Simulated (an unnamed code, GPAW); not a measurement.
# A 6-layer slab of Au(111): work function by functional and basis

Aim: the work function of both faces of a 6-layer slab of Au(111), and its spread over functionals and bases.

Calculated with GPAW 26.7.0 and the unnamed code; GPAW, PAW setups; slab in vacuum, in the first sound run; inputs show where later runs differ.

This is a report of a sequence of runs, with most program output left out.

### Step 1. Set-up

The cell holds 6 atoms: 6 Au. Cell: a = 2.885 Å, b = 2.885 Å, c = 27.778 Å, α = 90.0°, β = 90.0°, γ = 60.0°. Vacuum lies along c.

### Step 2. Relaxation

Forces are removed first; all later runs use this geometry. The lowest 3 atoms are held at bulk positions and keep their forces.

run.py reads:

```python
import json
import numpy as np
from ase import Atoms
from ase.constraints import FixAtoms
from ase.optimize import BFGS
from gpaw import GPAW, PW

slab = Atoms(
    ['Au', 'Au', 'Au', 'Au', 'Au', 'Au'],
    positions=[
        [1.44250, 0.83283, 8.00000],
        [2.88500, 1.66565, 10.35559],
        [0.00000, 0.00000, 12.71118],
        [1.44250, 0.83283, 15.06677],
        [2.88500, 1.66565, 17.42236],
        [0.00000, 0.00000, 19.77795]],
    cell=[[2.885, 0.0, 0.0], [1.4425, 2.49848, 0.0], [0.0, 0.0, 27.77795]],
    pbc=[True, True, False])

slab.calc = GPAW(mode=PW(400), xc='PBE', kpts={'size': (13, 13, 1), 'gamma': True},
                 occupations={'name': 'fermi-dirac', 'width': 0.1}, nbands='140%',
                 convergence={'density': 0.0001}, maxiter=200,
                 poissonsolver={'dipolelayer': 'xy'},
                 symmetry={'tolerance': 1e-3, 'extra_ids': [1, 1, 1, 0, 0, 0]}, txt='slab.txt')
result = {}
slab.set_constraint(FixAtoms([0, 1, 2]))
path = []
opt = BFGS(slab, maxstep=0.2)
opt.attach(lambda: path.append((slab.get_potential_energy(), slab.positions.tolist(), slab.get_forces().tolist())))
result['relaxed'] = bool(opt.run(fmax=0.05, steps=30))
result['path'] = path
energy = slab.get_potential_energy()
fermi = slab.calc.get_fermi_level()
v = slab.calc.get_electrostatic_potential().mean((0, 1)) - fermi
n = slab.calc.get_pseudo_density().mean((0, 1))
L = slab.cell[2, 2]
z = np.arange(len(v)) * L / len(v)
low, high = slab.positions[:, 2].min(), slab.positions[:, 2].max()
below, above = np.interp([low - 5.8, high + 5.8], z, v)
slopes = [np.interp(x, z, np.gradient(v, z)) for x in (low - 5.8, high + 5.8)]
eps = np.array([[slab.calc.get_eigenvalues(k, s) for k in range(len(slab.calc.get_ibz_k_points()))]
                for s in range(slab.calc.get_number_of_spins())]) - fermi
top, bottom = eps[eps < 0].max(), eps[eps > 0].min()
dipole = slab.get_dipole_moment()[2]
print(f'energy {energy:.4f} eV, Fermi level {fermi:.4f} eV, dipole {dipole:.5f} e A')
print(f'potential 5.8 A off the faces, from the Fermi level: lower {below:.4f} eV, upper {above:.4f} eV')
print(f'slope of the potential there: lower {slopes[0]:.5f}, upper {slopes[1]:.5f} eV/A')
print(f'nearest levels on the mesh: {top:.4f} and {bottom:.4f} eV')
print('magnetic moment', round(slab.get_magnetic_moment(), 3))
result.update(energy=energy, fermi=fermi, dipole=dipole, below=below, above=above, slopes=slopes, edges=[top, bottom],
              z=z.tolist(), v=v.tolist(), n=n.tolist(), positions=slab.positions.tolist(),
              forces=slab.get_forces(apply_constraint=False).tolist(), moments=slab.get_magnetic_moments().tolist())
json.dump(result, open('result.json', 'w'))
```

Command:

```console
OMP_NUM_THREADS=1 OPENBLAS_NUM_THREADS=1 python run.py
```

Wall time 11 min (1 thread of AMD EPYC 9R14 (Zen 4), shared host); peak memory 0.25 GiB.

The steps of the relaxation:

| step | energy less that of the first step (eV) | largest force (eV/Å) |
| --- | --- | --- |
| 1 | 0.0000 | 0.5799 |
| 2 | -0.0046 | 0.5375 |
| 3 | -0.0341 | 0.4288 |
| 4 | -0.0400 | 0.4950 |
| 5 | -0.0513 | 0.5209 |
| 6 | -0.0589 | 0.4483 |
| 7 | -0.0713 | 0.2953 |
| 8 | -0.0793 | 0.3680 |
| 9 | -0.0874 | 0.3933 |
| 10 | -0.0910 | 0.3521 |
| 11 | -0.0957 | 0.2397 |
| 12 | -0.1002 | 0.0870 |
| 13 | -0.1012 | 0.0185 |

The atoms that moved most (Å):

| atom | dx | dy | dz | length |
| --- | --- | --- | --- | --- |
| Au6 | 0.000 | 0.000 | 0.414 | 0.414 |
| Au5 | 0.000 | 0.000 | 0.251 | 0.251 |
| Au4 | 0.000 | 0.000 | 0.132 | 0.132 |

Final coordinates:

```
Au
1.0
     2.88500    0.00000    0.00000
     1.44250    2.49848    0.00000
     0.00000    0.00000   27.77795
Au
6
Direct
  0.33333 0.33333 0.28800
  0.66667 0.66667 0.37280
  0.00000 0.00000 0.45760
  0.33333 0.33333 0.54716
  0.66667 0.66667 0.63623
  0.00000 0.00000 0.72689
```

Numbers from this step:

```yaml
dipole_along_the_normal: -0.003741 e·Å
levels_nearest_the_fermi_level_on_the_mesh: -0.006688, 0.01272 eV from the Fermi level
upper_work_function: 5.283 eV
lower_work_function: 5.169 eV
```

The electrostatic potential energy of an electron (without an applied field's), less the Fermi level, planar mean oscillates, so the rows of the table below give means over windows of 2.47 Å about each position, cut where the curve ends. Its maxima inside the range that stand out by 2 % of the span (Å: eV): 9.2: 0.425, 11.5: 0.335, 14.0: 1.20, 16.5: 1.22, 18.9: 1.59. Its minima: 8.0: -23.3, 10.4: -23.5, 12.8: -23.4, 15.2: -23.4, 17.7: -23.4, 20.2: -23.1.

The electrostatic potential energy of an electron (without an applied field's), less the Fermi level, planar mean by z; means over each step:

| z (Å) | electrostatic potential energy of an electron (without an applied field's), less the Fermi level, planar mean (eV) |
| --- | --- |
| 1.24 | 5.17 |
| 3.71 | 5.17 |
| 6.17 | 3.29 |
| 8.64 | -9.76 |
| 11.11 | -10.2 |
| 13.58 | -9.12 |
| 16.05 | -9.14 |
| 18.52 | -8.69 |
| 20.99 | -6.14 |
| 23.46 | 5.25 |
| 25.93 | 5.28 |

The pseudo valence density, planar mean oscillates, so the rows of the table below give means over windows of 2.47 Å about each position, cut where the curve ends. Its maxima inside the range that stand out by 2 % of the span (Å: e/Å³): 8.0: 1.27, 10.3: 1.26, 12.8: 1.27, 15.2: 1.28, 17.7: 1.28, 20.2: 1.27. Its minima: 9.3: 0.250, 11.5: 0.247, 14.0: 0.204, 16.5: 0.207, 18.9: 0.191.

Pseudo valence density, planar mean against z; means over each step:

| z (Å) | pseudo valence density, planar mean (e/Å³) |
| --- | --- |
| 3.71 | 8.0e-5 |
| 6.17 | 0.0861 |
| 8.64 | 0.644 |
| 11.11 | 0.654 |
| 13.58 | 0.612 |
| 16.05 | 0.617 |
| 18.52 | 0.603 |
| 20.99 | 0.490 |
| 23.46 | 0.00134 |
| 25.93 | 1.5e-6 |

The relaxation lowered the energy of the cell by 0.101 eV (energies extrapolated to zero smearing; the optimiser's log prints free energies). The largest force left on a free atom is 0.019 eV/Å.

### Step 3. The slab's potential

With the geometry fixed, the planar mean of the potential gives the vacuum level on each side.

run.py: that of step 2 with these lines changed.

```diff
@@ -3,4 +3,2 @@
 from ase import Atoms
-from ase.constraints import FixAtoms
-from ase.optimize import BFGS
 from gpaw import GPAW, PW
@@ -13,5 +11,5 @@
         [0.00000, 0.00000, 12.71118],
-        [1.44250, 0.83283, 15.06677],
-        [2.88500, 1.66565, 17.42236],
-        [0.00000, 0.00000, 19.77795]],
+        [1.44250, 0.83283, 15.19909],
+        [2.88500, 1.66565, 17.67311],
+        [-0.00000, -0.00000, 20.19145]],
     cell=[[2.885, 0.0, 0.0], [1.4425, 2.49848, 0.0], [0.0, 0.0, 27.77795]],
@@ -21,12 +19,6 @@
                  occupations={'name': 'fermi-dirac', 'width': 0.1}, nbands='140%',
-                 convergence={'density': 0.0001}, maxiter=200,
+                 convergence={'density': 1e-05}, maxiter=200,
                  poissonsolver={'dipolelayer': 'xy'},
-                 symmetry={'tolerance': 1e-3, 'extra_ids': [1, 1, 1, 0, 0, 0]}, txt='slab.txt')
+                 symmetry={'tolerance': 1e-3}, txt='slab.txt')
 result = {}
-slab.set_constraint(FixAtoms([0, 1, 2]))
-path = []
-opt = BFGS(slab, maxstep=0.2)
-opt.attach(lambda: path.append((slab.get_potential_energy(), slab.positions.tolist(), slab.get_forces().tolist())))
-result['relaxed'] = bool(opt.run(fmax=0.05, steps=30))
-result['path'] = path
 energy = slab.get_potential_energy()
```

Wall time 2.2 min (1 thread); peak memory 0.24 GiB.

Numbers from this step:

```yaml
dipole_along_the_normal: -0.004762 e·Å
levels_nearest_the_fermi_level_on_the_mesh: -0.006654, 0.01265 eV from the Fermi level
```

The electrostatic potential energy of an electron (without an applied field's), less the Fermi level, planar mean oscillates, so the rows of the table below give means over windows of 2.47 Å about each position, cut where the curve ends. Its maxima inside the range that stand out by 2 % of the span (Å: eV): 9.2: 0.424, 11.5: 0.334, 14.0: 1.20, 16.5: 1.22, 18.9: 1.59. Its minima: 8.0: -23.3, 10.4: -23.5, 12.8: -23.4, 15.2: -23.4, 17.7: -23.4, 20.2: -23.1.

Electrostatic potential energy of an electron (without an applied field's), less the Fermi level, planar mean against z; means over each step:

z (Å), electrostatic potential energy of an electron (without an applied field's), less the Fermi level, planar mean (eV) and a bar from the least value:
```
     1.24        5.2 ##############################
     3.71        5.2 ##############################
     6.17        3.3 ##########################
     8.64       -9.8 #
    11.11      -10.2 
    13.58       -9.1 ##
    16.05       -9.1 ##
    18.52       -8.7 ###
    20.99       -6.1 ########
    23.46        5.3 ##############################
    25.93        5.3 ##############################
```

The pseudo valence density, planar mean oscillates, so the rows of the table below give means over windows of 2.47 Å about each position, cut where the curve ends. Its maxima inside the range that stand out by 2 % of the span (Å: e/Å³): 8.0: 1.27, 10.3: 1.26, 12.8: 1.27, 15.2: 1.28, 17.7: 1.28, 20.2: 1.27. Its minima: 9.3: 0.250, 11.5: 0.247, 14.0: 0.204, 16.5: 0.207, 18.9: 0.191.

Table of pseudo valence density, planar mean by z; means over each step:

| z (Å) | pseudo valence density, planar mean (e/Å³) |
| --- | --- |
| 3.71 | 8.0e-5 |
| 6.17 | 0.0861 |
| 8.64 | 0.644 |
| 11.11 | 0.654 |
| 13.58 | 0.612 |
| 16.05 | 0.617 |
| 18.52 | 0.603 |
| 20.99 | 0.490 |
| 23.46 | 0.00134 |
| 25.93 | 0 |

Force by atom:

| atom | x (eV/Å) | y (eV/Å) | z (eV/Å) | size |
| --- | --- | --- | --- | --- |
| Au1 | 0.000 | 0.000 | -0.587 | 0.587 |
| Au2 | 0.000 | 0.000 | 0.093 | 0.093 |
| Au3 | 0.000 | 0.000 | 0.495 | 0.495 |
| Au4 | 0.000 | 0.000 | 0.000 | 0.000 |
| Au5 | 0.000 | 0.000 | -0.013 | 0.013 |
| Au6 | 0.000 | 0.000 | 0.016 | 0.016 |

The potential is flat to 2.1e-4 eV/Å where it is read, so the vacuum is wide enough.

### Step 4. Self-consistent run: xc = "revPBE"

The same geometry under revPBE, to see how far the functional moves the levels against the vacuum.

run.py: that of step 3 with these lines changed.

```diff
@@ -17,3 +17,3 @@
 
-slab.calc = GPAW(mode=PW(400), xc='PBE', kpts={'size': (13, 13, 1), 'gamma': True},
+slab.calc = GPAW(mode=PW(400), xc='revPBE', kpts={'size': (13, 13, 1), 'gamma': True},
                  occupations={'name': 'fermi-dirac', 'width': 0.1}, nbands='140%',
```

Wall time 2.4 min (1 thread); peak memory 0.24 GiB.

This step gave:

- dipole along the normal: -0.004770 e·Å
- levels nearest the Fermi level on the mesh: -0.009182, 0.01439 eV from the Fermi level
- upper work function: 5.125 eV
- lower work function: 5.011 eV

The electrostatic potential energy of an electron (without an applied field's), less the Fermi level, planar mean oscillates, so the rows of the table below give means over windows of 2.47 Å about each position, cut where the curve ends. Its maxima inside the range that stand out by 2 % of the span (Å: eV): 9.2: 0.325, 11.5: 0.238, 14.0: 1.10, 16.5: 1.12, 18.9: 1.48. Its minima: 8.0: -23.3, 10.4: -23.6, 12.8: -23.5, 15.2: -23.5, 17.7: -23.4, 20.2: -23.2.

Electrostatic potential energy of an electron (without an applied field's), less the Fermi level, planar mean against z; means over each step:

| z (Å) | electrostatic potential energy of an electron (without an applied field's), less the Fermi level, planar mean (eV) |
| --- | --- |
| 1.24 | 5.02 |
| 3.71 | 5.01 |
| 6.17 | 3.15 |
| 8.64 | -9.84 |
| 11.11 | -10.2 |
| 13.58 | -9.20 |
| 16.05 | -9.22 |
| 18.52 | -8.78 |
| 20.99 | -6.24 |
| 23.46 | 5.09 |
| 25.93 | 5.13 |

The pseudo valence density, planar mean oscillates, so the rows of the table below give means over windows of 2.47 Å about each position, cut where the curve ends. Its maxima inside the range that stand out by 2 % of the span (Å: e/Å³): 8.0: 1.27, 10.3: 1.26, 12.8: 1.27, 15.2: 1.28, 17.7: 1.28, 20.2: 1.27. Its minima: 9.3: 0.249, 11.5: 0.246, 14.0: 0.203, 16.5: 0.207, 18.9: 0.191.

Pseudo valence density, planar mean against z; means over each step:

| z (Å) | pseudo valence density, planar mean (e/Å³) |
| --- | --- |
| 3.71 | 8.2e-5 |
| 6.17 | 0.0860 |
| 8.64 | 0.644 |
| 11.11 | 0.654 |
| 13.58 | 0.612 |
| 16.05 | 0.617 |
| 18.52 | 0.603 |
| 20.99 | 0.490 |
| 23.46 | 0.00131 |
| 25.93 | 1.7e-6 |

Force by atom:

| atom | x (eV/Å) | y (eV/Å) | z (eV/Å) | size |
| --- | --- | --- | --- | --- |
| Au1 | 0.000 | 0.000 | -0.714 | 0.714 |
| Au2 | 0.000 | 0.000 | 0.095 | 0.095 |
| Au3 | 0.000 | 0.000 | 0.506 | 0.506 |
| Au4 | 0.000 | 0.000 | -0.003 | 0.003 |
| Au5 | 0.000 | 0.000 | -0.013 | 0.013 |
| Au6 | 0.000 | 0.000 | 0.129 | 0.129 |

The upper face's work function is 5.125 eV, against 5.283 eV in the first plane-wave PBE run at this geometry.

### Step 5. OptPBE vdW: xc = "optPBE-vdW"

The same geometry under optPBE-vdW, to see how far the functional moves the levels against the vacuum (the van der Waals functionals take revPBE setups).

run.py: that of step 4 with these lines changed.

```diff
@@ -17,3 +17,3 @@
 
-slab.calc = GPAW(mode=PW(400), xc='revPBE', kpts={'size': (13, 13, 1), 'gamma': True},
+slab.calc = GPAW(mode=PW(400), xc='optPBE-vdW', kpts={'size': (13, 13, 1), 'gamma': True},
                  occupations={'name': 'fermi-dirac', 'width': 0.1}, nbands='140%',
```

Run time: 4.3 min. Hardware: 1 thread; peak memory 0.39 GiB.

Numbers from this step:

* dipole along the normal: -0.004628 e·Å
* levels nearest the Fermi level on the mesh: -0.007863, 0.03461 eV from the Fermi level
* upper work function: 5.436 eV
* lower work function: 5.326 eV

The electrostatic potential energy of an electron (without an applied field's), less the Fermi level, planar mean oscillates, so the rows of the table below give means over windows of 2.47 Å about each position, cut where the curve ends. Its maxima inside the range that stand out by 2 % of the span (Å: eV): 9.2: 0.302, 11.5: 0.209, 14.0: 1.07, 16.5: 1.09, 18.9: 1.47. Its minima: 8.0: -23.2, 10.4: -23.4, 12.8: -23.4, 15.2: -23.4, 17.7: -23.3, 20.2: -23.0.

Table of electrostatic potential energy of an electron (without an applied field's), less the Fermi level, planar mean by z; means over each step:

z (Å), electrostatic potential energy of an electron (without an applied field's), less the Fermi level, planar mean (eV) and a bar from the least value:
```
     1.24        5.3 ##############################
     3.71        5.3 ##############################
     6.17        3.4 ##########################
     8.64       -9.8 #
    11.11      -10.2 
    13.58       -9.2 ##
    16.05       -9.2 ##
    18.52       -8.7 ###
    20.99       -6.1 ########
    23.46        5.4 ##############################
    25.93        5.4 ##############################
```

The upper face's work function is 5.436 eV, against 5.283 eV in the first plane-wave PBE run at this geometry.

### Step 6. Self-consistent run: xc = "LDA"

The same geometry under LDA, to see how far the functional moves the levels against the vacuum.

run.py: that of step 5 with these lines changed.

```diff
@@ -17,3 +17,3 @@
 
-slab.calc = GPAW(mode=PW(400), xc='optPBE-vdW', kpts={'size': (13, 13, 1), 'gamma': True},
+slab.calc = GPAW(mode=PW(400), xc='LDA', kpts={'size': (13, 13, 1), 'gamma': True},
                  occupations={'name': 'fermi-dirac', 'width': 0.1}, nbands='140%',
```

It took 96 s on 1 thread; peak memory 0.24 GiB.

This step gave:

- dipole along the normal: -0.004822 e·Å
- levels nearest the Fermi level on the mesh: -0.004913, 0.008211 eV from the Fermi level
- upper work function: 5.705 eV
- lower work function: 5.590 eV

The electrostatic potential energy of an electron (without an applied field's), less the Fermi level, planar mean oscillates, so the rows of the table below give means over windows of 2.47 Å about each position, cut where the curve ends. Its maxima inside the range that stand out by 2 % of the span (Å: eV): 9.2: 0.884, 11.5: 0.786, 14.0: 1.65, 16.5: 1.67, 18.9: 2.06. Its minima: 8.0: -22.9, 10.4: -23.2, 12.8: -23.1, 15.2: -23.1, 17.7: -23.0, 20.2: -22.8.

Table of electrostatic potential energy of an electron (without an applied field's), less the Fermi level, planar mean by z; means over each step:

| z (Å) | electrostatic potential energy of an electron (without an applied field's), less the Fermi level, planar mean (eV) |
| --- | --- |
| 1.24 | 5.59 |
| 3.71 | 5.59 |
| 6.17 | 3.71 |
| 8.64 | -9.36 |
| 11.11 | -9.76 |
| 13.58 | -8.72 |
| 16.05 | -8.74 |
| 18.52 | -8.28 |
| 20.99 | -5.75 |
| 23.46 | 5.68 |
| 25.93 | 5.70 |

The upper face's work function is 5.705 eV, against 5.283 eV in the first plane-wave PBE run at this geometry.

### Step 7. Real-space grid: mode = "fd"

A real-space grid is a second complete basis, so it checks the plane-wave result.

run.py: that of step 6 with these lines changed.

```diff
@@ -3,3 +3,3 @@
 from ase import Atoms
-from gpaw import GPAW, PW
+from gpaw import GPAW
 
@@ -17,3 +17,3 @@
 
-slab.calc = GPAW(mode=PW(400), xc='LDA', kpts={'size': (13, 13, 1), 'gamma': True},
+slab.calc = GPAW(mode='fd', h=0.18, xc='PBE', kpts={'size': (13, 13, 1), 'gamma': True},
                  occupations={'name': 'fermi-dirac', 'width': 0.1}, nbands='140%',
```

Wall time 8.7 min (1 thread); peak memory 0.73 GiB.

Numbers from this step:

```
dipole along the normal                    : -0.004279 e·Å
levels nearest the Fermi level on the mesh : -0.008322, 0.01305 eV from the Fermi level
upper work function                        : 5.281 eV
lower work function                        : 5.168 eV
```

The electrostatic potential energy of an electron (without an applied field's), less the Fermi level, planar mean oscillates, so the rows of the table below give means over windows of 2.45 Å about each position, cut where the curve ends. Its maxima inside the range that stand out by 2 % of the span (Å: eV): 9.2: 0.430, 11.6: 0.302, 14.0: 1.21, 16.5: 1.21, 19.0: 1.59. Its minima: 8.0: -23.3, 10.3: -23.5, 12.6: -23.3, 15.2: -23.4, 17.7: -23.3, 20.2: -23.1.

Electrostatic potential energy of an electron (without an applied field's), less the Fermi level, planar mean against z; means over each step:

| z (Å) | electrostatic potential energy of an electron (without an applied field's), less the Fermi level, planar mean (eV) |
| --- | --- |
| 1.23 | 5.17 |
| 3.68 | 5.17 |
| 6.12 | 3.56 |
| 8.58 | -9.62 |
| 11.03 | -10.00 |
| 13.47 | -9.10 |
| 15.93 | -9.13 |
| 18.38 | -8.84 |
| 20.83 | -7.19 |
| 23.28 | 5.23 |
| 25.73 | 5.28 |

The upper face's work function is 5.281 eV, against 5.283 eV in the first plane-wave PBE run at this geometry.

### Step 8. Atomic orbitals: mode = "lcao"

Atom-centred orbitals end a few angstrom from the surface, which tests how much the density's tail matters.

run.py: that of step 7 with these lines changed.

```diff
@@ -17,4 +17,4 @@
 
-slab.calc = GPAW(mode='fd', h=0.18, xc='PBE', kpts={'size': (13, 13, 1), 'gamma': True},
-                 occupations={'name': 'fermi-dirac', 'width': 0.1}, nbands='140%',
+slab.calc = GPAW(mode='lcao', basis='dzp', h=0.18, xc='PBE', kpts={'size': (13, 13, 1), 'gamma': True},
+                 occupations={'name': 'fermi-dirac', 'width': 0.1}, nbands='120%',
                  convergence={'density': 1e-05}, maxiter=200,
```

Run time: 2.2 min. Hardware: 1 thread; peak memory 0.27 GiB.

Numbers from this step:

- dipole along the normal: -0.004274 e·Å
- levels nearest the Fermi level on the mesh: -0.06177, 0.04725 eV from the Fermi level
- upper work function: 4.982 eV
- lower work function: 4.869 eV

The upper face's work function is 4.982 eV, against 5.283 eV in the first plane-wave PBE run at this geometry.

### Step 9. All levels side by side

Times are for 1 thread of AMD EPYC 9R14 (Zen 4), shared host. The series side by side:

| no. | run | upper work function (eV) | lower work function (eV) | time | memory (GiB) |
| --- | --- | --- | --- | --- | --- |
| 1 | pw | 5.283 | 5.169 | 2.2 min | 0.24 |
| 2 | revPBE | 5.125 | 5.011 | 2.4 min | 0.24 |
| 3 | optPBE vdW | 5.436 | 5.326 | 4.3 min | 0.39 |
| 4 | LDA | 5.705 | 5.590 | 96 s | 0.24 |
| 5 | fd | 5.281 | 5.168 | 8.7 min | 0.73 |
| 6 | lcao | 4.982 | 4.869 | 2.2 min | 0.27 |

(Continued in part 2 of 2.)

[Logs are printed without paths, hosts, clocks, repeated set-up lines and the standing remarks that a program may print on its own settings, such as how far it seeks lower states.]

[Hosts, paths, dates, database ids (printed as entryN), source tags and the programs' standing remarks are cut or masked in the printed files.]
